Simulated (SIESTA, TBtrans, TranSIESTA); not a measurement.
# 5 layers of Au in Ag(111), on the host's in-plane sites: electron transport, part 3 of 4

How does 5 layers of Au in Ag(111), on the host's in-plane sites carry current as the voltage rises? The current runs along the third cell vector; the first and last atoms are layers of the leads.

SIESTA 5.4.2, TranSIESTA 5.4.2 and TBtrans 5.4.2; LDA, numerical atomic orbitals (SZP), PseudoDojo norm-conserving files converted to PSML; Green functions with half-infinite leads (the session's first sound run).

So far, transmission at the Fermi level: step 4 (transmission at zero bias) 0.777. Also open channels of the lead: step 4 0.824.

**6. Transmission and current under bias, bias 0.1 V**

This step: LDA, numerical atomic orbitals (SZP), PseudoDojo norm-conserving files converted to PSML; open system by non-equilibrium Green functions (TBtrans 5.4.2).

The transmission is formed anew from the Hamiltonian under bias, and the current is its integral weighted by the difference of the leads' Fermi functions.

Input file TBT.fdf:

```
TS.Voltage 0.1 eV
%block TBT.k
  18 0 0 0.0
  0 18 0 0.0
  0 0 1 0.0
%endblock TBT.k
%block TBT.Contour.line
  from -1.02 eV to 1.02 eV
  delta 0.04 eV
  method mid-rule
%endblock TBT.Contour.line
TBT.T.Bulk true
TBT.DOS.Gf true
TBT.T.Eig 0
TBT.Elecs.Eta 0.0001 eV
%include DEV.fdf
```

Run with:

```console
> OMP_NUM_THREADS=1 mpirun -n 4 tbtrans TBT.fdf > main.tbt0.1.out
```

Output:

```text
[set-up: chosen lines alone; mixer, timer, moment and ruler lines and repeats of a warning are left out throughout]
                           *  WELCOME TO TBtrans  *
reinit: Reading from file TBT.fdf
reinit: System Label: DEV
tbt: Number of transport k-points = 164
tbt: Electronic temperature (reference)             =  300.0000 K
tbt: Voltage                                        =    0.1000 Volts
tbt:           >> Electrodes <<
tbt: >> Left
tbt:   Chemical shift                               =    0.050000 eV
tbt:   Electronic temperature                       =  300.000000 K
tbt:   Electrode self-energy imaginary Eta          =  0.1000E-03 eV
tbt: >> Right
tbt:   Chemical shift                               =   -0.050000 eV
tbt:   Electronic temperature                       =  300.000000 K
tbt:   Electrode self-energy imaginary Eta          =  0.1000E-03 eV
ts:              >> TBtrans contour <<
 Left principal cell is perfect!
 Right principal cell is perfect!
Region (12): [A]-device
  [ 4 -- 15 ]
  [ 1 -- 3 ]
  [ 4 -- 5 ]
  [ 16 -- 18 ]
  [ 14 -- 15 ]
Region (7): [TRI] device region
tbt: [memory] sum of electrode and sparse: 3.101 MB
tbt: Estimated file size of DEV.TBT.nc: 7.571 MB
[...]
Currents (ensure entire Fermi function window):
Left -> Right, V [V] / I [A]: 0.100000     V / 0.300731E-05 A
Left -> Right, V [V] / P [W]: 0.100000     V / -.150176E-06 W
```

Run time: 23 s. Hardware: 4 MPI ranks of Arm Neoverse V1, shared host; peak memory 0.17 GiB.

This step gave:

```
transmission at the Fermi level : 0.7761
current                         : 6.01e-6 A, both spins
```

One spin; bias 0.1 V. Transmission against energy, zero at the mean Fermi level:

```tsv
energy (eV)	transmission
-1.000	0.624
-0.920	0.620
-0.800	0.641
-0.720	0.648
-0.600	0.642
-0.520	0.637
-0.440	0.634
-0.320	0.679
-0.240	0.715
-0.160	0.763
-0.040	0.777
0.000	0.776
0.040	0.777
0.160	0.776
0.240	0.774
0.320	0.771
0.440	0.756
0.520	0.767
0.600	0.753
0.720	0.760
0.800	0.804
0.920	0.848
1.000	0.846
```

The current is 6.01 μA for both spins, so I/V is 0.776 G0. TBtrans prints one spin, half of that. By hand: Landauer's sum over the window from -0.05 to 0.05 eV: T at five even points is 0.777, 0.777, 0.776, 0.777, 0.777, Simpson's rule gives a mean of 0.777, and I ≈ 77.48 µS × 0.777 × 0.1 V = 6.02 μA, with sharp Fermi edges.

**7. The open system under bias, bias 0.2 V**

This step: LDA, numerical atomic orbitals (SZP), PseudoDojo norm-conserving files converted to PSML; open system by non-equilibrium Green functions (TranSIESTA 5.4.2).

The bias moves on to 0.2 V from the last converged density.

Input file DEV.fdf:

```
SystemLabel DEV
NumberOfAtoms 18
NumberOfSpecies 2
%block ChemicalSpeciesLabel
  1 47 Ag
  2 79 Au
%endblock ChemicalSpeciesLabel
LatticeConstant 1.0 Ang
%block LatticeVectors
  2.934493 0.000000 0.000000
  1.467247 2.541346 0.000000
  0.000000 0.000000 43.302106
%endblock LatticeVectors
AtomicCoordinatesFormat Ang
%block AtomicCoordinatesAndAtomicSpecies
  0.000000 0.000000 1.198002 1
  1.467247 0.847115 3.594005 1
  2.934493 1.694230 5.990009 1
  0.000000 0.000000 8.386013 1
  1.467247 0.847115 10.782016 1
  2.934493 1.694230 13.178020 1
  0.000000 0.000000 15.591428 2
  1.467247 0.847115 18.022239 2
  2.934493 1.694230 20.453051 2
  0.000000 0.000000 22.883863 2
  1.467247 0.847115 25.314675 2
  2.934493 1.694230 27.728083 1
  0.000000 0.000000 30.124086 1
  1.467247 0.847115 32.520090 1
  2.934493 1.694230 34.916094 1
  0.000000 0.000000 37.312097 1
  1.467247 0.847115 39.708101 1
  2.934493 1.694230 42.104104 1
%endblock AtomicCoordinatesAndAtomicSpecies
XC.Functional LDA
XC.Authors PW92
PAO.BasisSize SZP
PAO.EnergyShift 0.01 Ry
PAO.SplitNorm 0.15
Mesh.Cutoff 300 Ry
ElectronicTemperature 300 K
Spin non-polarized
MaxSCFIterations 120
SCF.MustConverge true
SCF.DM.Tolerance 0.002
SCF.H.Tolerance 0.03 eV
TS.SCF.DM.Tolerance 0.0001
TS.SCF.H.Tolerance 3.675e-04 Ry
SCF.Mixer.Method Pulay
SCF.Mixer.Weight 0.05
SCF.Mixer.History 4
WriteMullikenPop 1
%block kgrid.MonkhorstPack
  10 0 0 0.0
  0 10 0 0.0
  0 0 2 0.0
%endblock kgrid.MonkhorstPack
%block TS.Elecs
  Left
  Right
%endblock TS.Elecs
%block TS.Elec.Left
  HS ELEC.TSHS
  DM-init bulk
  chemical-potential Left
  semi-inf-direction -A3
  electrode-position 1
  bulk true
  Eta 0.0001 eV
  Out-of-core true
  tbt.Out-of-core false
%endblock TS.Elec.Left
%block TS.Elec.Right
  HS ELEC.TSHS
  DM-init bulk
  chemical-potential Right
  semi-inf-direction +A3
  electrode-position end -1
  bulk true
  Eta 0.0001 eV
  Out-of-core true
  tbt.Out-of-core false
%endblock TS.Elec.Right
%block TS.ChemPots
  Left
  Right
%endblock TS.ChemPots
%block TS.ChemPot.Left
  mu V/2
  contour.eq
    begin
      C-Left
      T-Left
    end
%endblock TS.ChemPot.Left
%block TS.Contour.C-Left
  part circle
  from -130.0 eV + V/2 to -10 kT + V/2
  points 40
  method g-legendre
%endblock TS.Contour.C-Left
%block TS.Contour.T-Left
  part tail
  from prev to inf
  points 10
  method g-fermi
%endblock TS.Contour.T-Left
%block TS.ChemPot.Right
  mu -V/2
  contour.eq
    begin
      C-Right
      T-Right
    end
%endblock TS.ChemPot.Right
%block TS.Contour.C-Right
  part circle
  from -130.0 eV - V/2 to -10 kT - V/2
  points 40
  method g-legendre
%endblock TS.Contour.C-Right
%block TS.Contour.T-Right
  part tail
  from prev to inf
  points 10
  method g-fermi
%endblock TS.Contour.T-Right
TS.Elecs.Neglect.Principal true
TS.Contours.Eq.Pole 2.5 eV
%block TS.Contours.nEq
  neq
%endblock TS.Contours.nEq
%block TS.Contour.nEq.neq
  part line
  from -|V|/2 - 5 kT to |V|/2 + 5 kT
  delta 0.02 eV
  method mid-rule
%endblock TS.Contour.nEq.neq
Diag.ParallelOverK true
SaveElectrostaticPotential true
DM.UseSaveDM true
SolutionMethod transiesta
TS.Voltage 0.2 eV
TS.SCF.dQ.Converge false
TS.Contours.nEq.Eta 0.005 eV
```

Run with:

```console
> OMP_NUM_THREADS=1 mpirun -n 4 siesta DEV.fdf > main.scf0.2.out
```

Output:

```text
[...]
initatomlists: Number of atoms, orbitals, and projectors:     18   234   359
siesta: k-grid: Number of k-points = 116
ts: Voltage                                         =    0.2000 Volts
Attempting to read DM, EDM from TSDE file... Succeeded...
InitMesh: MESH = 30 x 30 x 480 = 432000
[...]
iscf     Eharris(eV)        E_KS(eV)     FreeEng(eV)     dDmax    Ef(eV) dHmax(eV)
[...]
ts-scf:   12   -83084.034527   -83084.033448   -83084.033448  0.000046 -3.775255  0.026702
ts-q:   227.580    56.579     0.420    56.579     0.420 -0.137E-02
[...]
ts-scf:   14   -83084.031389   -83084.032372   -83084.032372  0.000038 -3.775255  0.015204
ts-q:   227.580    56.579     0.420    56.579     0.420 -0.148E-02
ts-scf:   15   -83084.032187   -83084.032274   -83084.032274  0.000049 -3.775255  0.002285
[...]
SCF Convergence by DM+H criterion
max |DM_out - DM_in|         :     0.0000491239
max |H_out - H_in|      (eV) :     0.0022853129
     Q(TS) - Q(dev)          :    -0.0014840944
SCF cycle converged after 15 iterations
Total charge                  [Q]  :    341.99852
Excess charge                [dQ]  : -1.48409E-03
siesta:         Total =  -74873.552440
siesta:         Fermi =      -3.775255
Job completed
```

Wall time 82 s (4 MPI ranks); peak memory 0.83 GiB.

Electrostatic, planar mean. Table of potential energy less that at 0 V, bias 0.2 V by z:

```tsv
z (Å)	potential energy less that at 0 V, bias 0.2 V (eV)
0	0.1
2	0.0999
4	0.0996
6	0.0993
8	0.0358
10	0.0150
12	0.00790
14	-0.00340
16	-0.00311
18	0.00172
20	-0.00178
22	-0.00500
24	-0.00368
26	-0.00403
28	-0.00785
30	-0.0103
32	-0.0193
34	-0.0202
36	-0.0737
38	-0.101
40	-0.101
42	-0.100
```

The open region is not held to a fixed charge; it ends 0.0015 electron under neutrality, which is small. Over a third of the bias falls in the electrode layers or within 2 Å of them; a longer scattering region was not tried.

**8. Transmission and current under bias, bias 0.2 V**

This step: LDA, numerical atomic orbitals (SZP), PseudoDojo norm-conserving files converted to PSML; open system by non-equilibrium Green functions (TBtrans 5.4.2).

Edit TBT.fdf of step 6 so:

```diff
@@ -1,2 +1,2 @@
-TS.Voltage 0.1 eV
+TS.Voltage 0.2 eV
 %block TBT.k
```

Run with:

```console
> OMP_NUM_THREADS=1 mpirun -n 4 tbtrans TBT.fdf > main.tbt0.2.out
```

Output:

```text
[set-up: chosen lines alone; mixer, timer, moment and ruler lines and repeats of a warning are left out throughout]
                           *  WELCOME TO TBtrans  *
reinit: Reading from file TBT.fdf
reinit: System Label: DEV
tbt: Number of transport k-points = 164
tbt: Electronic temperature (reference)             =  300.0000 K
tbt: Voltage                                        =    0.2000 Volts
tbt:           >> Electrodes <<
tbt: >> Left
tbt:   Chemical shift                               =    0.100000 eV
[...]
tbt:   Electronic temperature                       =  300.000000 K
tbt:   Electrode self-energy imaginary Eta          =  0.1000E-03 eV
ts:              >> TBtrans contour <<
 Left principal cell is perfect!
 Right principal cell is perfect!
Region (12): [A]-device
  [ 4 -- 15 ]
  [ 1 -- 3 ]
  [ 4 -- 5 ]
  [ 16 -- 18 ]
  [ 14 -- 15 ]
Region (7): [TRI] device region
tbt: [memory] sum of electrode and sparse: 3.101 MB
tbt: Estimated file size of DEV.TBT.nc: 7.571 MB
[...]
Currents (ensure entire Fermi function window):
Left -> Right, V [V] / I [A]: 0.200000     V / 0.600520E-05 A
Left -> Right, V [V] / P [W]: 0.200000     V / -.599257E-06 W
```

The job ended after 23 s (4 MPI ranks; peak memory 0.18 GiB).

One spin; bias 0.2 V. Table of transmission by energy, zero at the mean Fermi level:

```tsv
energy (eV)	transmission
-1.000	0.623
-0.960	0.620
-0.880	0.622
-0.840	0.634
-0.800	0.643
-0.720	0.648
-0.680	0.647
-0.640	0.644
-0.560	0.639
-0.520	0.637
-0.440	0.633
-0.400	0.634
-0.360	0.637
-0.280	0.689
-0.240	0.716
-0.200	0.741
-0.120	0.770
-0.080	0.774
-0.040	0.775
0.000	0.777
0.040	0.777
0.080	0.776
0.120	0.776
0.200	0.775
0.240	0.774
0.280	0.773
0.360	0.753
0.400	0.754
0.440	0.755
0.520	0.756
0.560	0.750
0.640	0.753
0.680	0.755
0.720	0.761
0.800	0.801
0.840	0.825
0.880	0.841
0.960	0.847
1.000	0.843
```

The current is 12.0 μA for both spins, so I/V is 0.775 G0. TBtrans prints one spin, half of that. By hand: Landauer's sum over the window from -0.1 to 0.1 eV: T at five even points is 0.772, 0.775, 0.777, 0.777, 0.776, Simpson's rule gives a mean of 0.776, and I ≈ 77.48 µS × 0.776 × 0.2 V = 12.0 μA, with sharp Fermi edges.

**9. Self-consistent junction under bias, bias 0.3 V**

This step: LDA, numerical atomic orbitals (SZP), PseudoDojo norm-conserving files converted to PSML; open system by non-equilibrium Green functions (TranSIESTA 5.4.2).

The bias moves on to 0.3 V from the last converged density.

Edit DEV.fdf of step 7 so:

```diff
@@ -142,3 +142,3 @@
 SolutionMethod transiesta
-TS.Voltage 0.2 eV
+TS.Voltage 0.3 eV
 TS.SCF.dQ.Converge false
```

Run with:

```console
> OMP_NUM_THREADS=1 mpirun -n 4 siesta DEV.fdf > main.scf0.3.out
```

Output:

```text
[...]
initatomlists: Number of atoms, orbitals, and projectors:     18   234   359
siesta: k-grid: Number of k-points = 116
ts: Voltage                                         =    0.3000 Volts
Attempting to read DM, EDM from TSDE file... Succeeded...
InitMesh: MESH = 30 x 30 x 480 = 432000
[...]
iscf     Eharris(eV)        E_KS(eV)     FreeEng(eV)     dDmax    Ef(eV) dHmax(eV)
[...]
ts-scf:   17   -83084.022377   -83084.023565   -83084.023565  0.000036 -3.775255  0.007141
ts-q:   227.580    56.579     0.419    56.579     0.420 -0.164E-02
[...]
ts-scf:   19   -83084.022499   -83084.022914   -83084.022914  0.000009 -3.775255  0.005959
ts-q:   227.580    56.579     0.419    56.579     0.420 -0.167E-02
ts-scf:   20   -83084.021812   -83084.022349   -83084.022349  0.000019 -3.775255  0.003090
[...]
SCF Convergence by DM+H criterion
max |DM_out - DM_in|         :     0.0000191162
max |H_out - H_in|      (eV) :     0.0030897861
     Q(TS) - Q(dev)          :    -0.0016663127
SCF cycle converged after 20 iterations
Total charge                  [Q]  :    341.99833
Excess charge                [dQ]  : -1.66631E-03
siesta:         Total =  -74873.542516
siesta:         Fermi =      -3.775255
Job completed
```

It took 1.8 min on 4 MPI ranks; peak memory 0.83 GiB.

Electrostatic, planar mean. Table of potential energy less that at 0 V, bias 0.3 V by z:

```tsv
z (Å)	potential energy less that at 0 V, bias 0.3 V (eV)
0	0.150
2	0.150
4	0.148
6	0.147
8	0.0450
10	0.0169
12	0.0112
14	-0.00497
16	-0.00902
18	-0.00274
20	-0.00714
22	-0.0123
24	-0.0107
26	-0.0109
28	-0.0185
30	-0.0235
32	-0.0331
34	-0.0342
36	-0.114
38	-0.152
40	-0.151
42	-0.151
```

The open region is not held to a fixed charge; it ends 0.0017 electron under neutrality, which is small. Over a third of the bias falls in the electrode layers or within 2 Å of them; a longer scattering region was not tried.

**10. Transmission and current under bias, bias 0.3 V**

This step: LDA, numerical atomic orbitals (SZP), PseudoDojo norm-conserving files converted to PSML; open system by non-equilibrium Green functions (TBtrans 5.4.2).

Edit TBT.fdf of step 8 so:

```diff
@@ -1,2 +1,2 @@
-TS.Voltage 0.2 eV
+TS.Voltage 0.3 eV
 %block TBT.k
```

Run with:

```console
> OMP_NUM_THREADS=1 mpirun -n 4 tbtrans TBT.fdf > main.tbt0.3.out
```

Output:

```text
[set-up: chosen lines alone; mixer, timer, moment and ruler lines and repeats of a warning are left out throughout]
                           *  WELCOME TO TBtrans  *
reinit: Reading from file TBT.fdf
reinit: System Label: DEV
tbt: Number of transport k-points = 164
tbt: Electronic temperature (reference)             =  300.0000 K
tbt: Voltage                                        =    0.3000 Volts
tbt:           >> Electrodes <<
tbt: >> Left
tbt:   Chemical shift                               =    0.150000 eV
[...]
tbt:   Electronic temperature                       =  300.000000 K
tbt:   Electrode self-energy imaginary Eta          =  0.1000E-03 eV
ts:              >> TBtrans contour <<
 Left principal cell is perfect!
 Right principal cell is perfect!
Region (12): [A]-device
  [ 4 -- 15 ]
  [ 1 -- 3 ]
  [ 4 -- 5 ]
  [ 16 -- 18 ]
  [ 14 -- 15 ]
Region (7): [TRI] device region
tbt: [memory] sum of electrode and sparse: 3.101 MB
tbt: Estimated file size of DEV.TBT.nc: 7.571 MB
[...]
Currents (ensure entire Fermi function window):
Left -> Right, V [V] / I [A]: 0.300000     V / 0.896212E-05 A
Left -> Right, V [V] / P [W]: 0.300000     V / -.133646E-05 W
```

Elapsed: 24 s, on 4 MPI ranks; peak memory 0.19 GiB.

One spin; bias 0.3 V. The transmission by energy, zero at the mean Fermi level:

```tsv
energy (eV)	transmission
-1.000	0.623
-0.920	0.618
-0.800	0.646
-0.720	0.647
-0.600	0.641
-0.520	0.636
-0.440	0.633
-0.320	0.642
-0.240	0.721
-0.160	0.742
-0.040	0.776
0.000	0.777
0.040	0.776
0.160	0.775
0.240	0.775
0.320	0.754
0.440	0.754
0.520	0.740
0.600	0.749
0.720	0.754
0.800	0.782
0.920	0.846
1.000	0.810
```

The current is 17.9 μA for both spins, so I/V is 0.771 G0. TBtrans prints one spin, half of that.

**11. Comparing the runs**

The series side by side:

```tsv
bias (V)	current (A, both spins)
0.1	6.01e-6
0.2	1.20e-5
0.3	1.79e-5
```

The runs together. Table of transmission by energy, zero at the mean Fermi level:

```tsv
energy (eV)	0.1	0.2	0.3
-1.000	0.624	0.623	0.623
-0.960	0.620	0.620	0.620
-0.880	0.624	0.622	0.618
-0.840	0.633	0.634	0.623
-0.800	0.641	0.643	0.646
-0.720	0.648	0.648	0.647
-0.680	0.647	0.647	0.646
-0.640	0.645	0.644	0.643
-0.560	0.639	0.639	0.638
-0.520	0.637	0.637	0.636
-0.440	0.634	0.633	0.633
-0.400	0.634	0.634	0.632
-0.360	0.671	0.637	0.635
-0.280	0.689	0.689	0.654
-0.240	0.715	0.716	0.721
-0.200	0.752	0.741	0.743
-0.120	0.770	0.770	0.766
-0.080	0.775	0.774	0.767
-0.040	0.777	0.775	0.776
0.000	0.776	0.777	0.777
0.040	0.777	0.777	0.776
0.080	0.777	0.776	0.776
0.120	0.776	0.776	0.775
0.200	0.775	0.775	0.775
0.240	0.774	0.774	0.775
0.280	0.772	0.773	0.772
0.360	0.768	0.753	0.753
0.400	0.754	0.754	0.753
0.440	0.756	0.755	0.754
0.520	0.767	0.756	0.740
0.560	0.769	0.750	0.739
0.640	0.753	0.753	0.753
0.680	0.754	0.755	0.753
0.720	0.760	0.761	0.754
0.800	0.804	0.801	0.782
0.840	0.828	0.825	0.815
0.880	0.843	0.841	0.837
0.960	0.848	0.847	0.842
1.000	0.846	0.843	0.810
```

**12. Current against voltage**

This step: LDA, numerical atomic orbitals (SZP), PseudoDojo norm-conserving files converted to PSML; open system by non-equilibrium Green functions (SIESTA post-processed).

The currents of all voltages are gathered, beside the estimate that a fixed zero-bias T(E) would give.

Current through one cell, both spins against bias:

```tsv
bias (V)	self-consistent (μA)	from the zero-bias transmission (μA)
0.000	0	0
0.100	6.01	6.02
0.200	12.0	12.0
0.300	17.9	18.0
```

(Continued in part 4 of 4.)

[Logs are printed without paths, hosts, clocks, repeated set-up lines and the standing remarks that a program may print on its own settings, such as how far it seeks lower states.]

[Hosts, paths, dates, database ids (printed as entryN), source tags and the programs' standing remarks are cut or masked in the printed files.]

[The hand estimate by Mott's formula is printed only where it lies within 25 % of the full integral.]
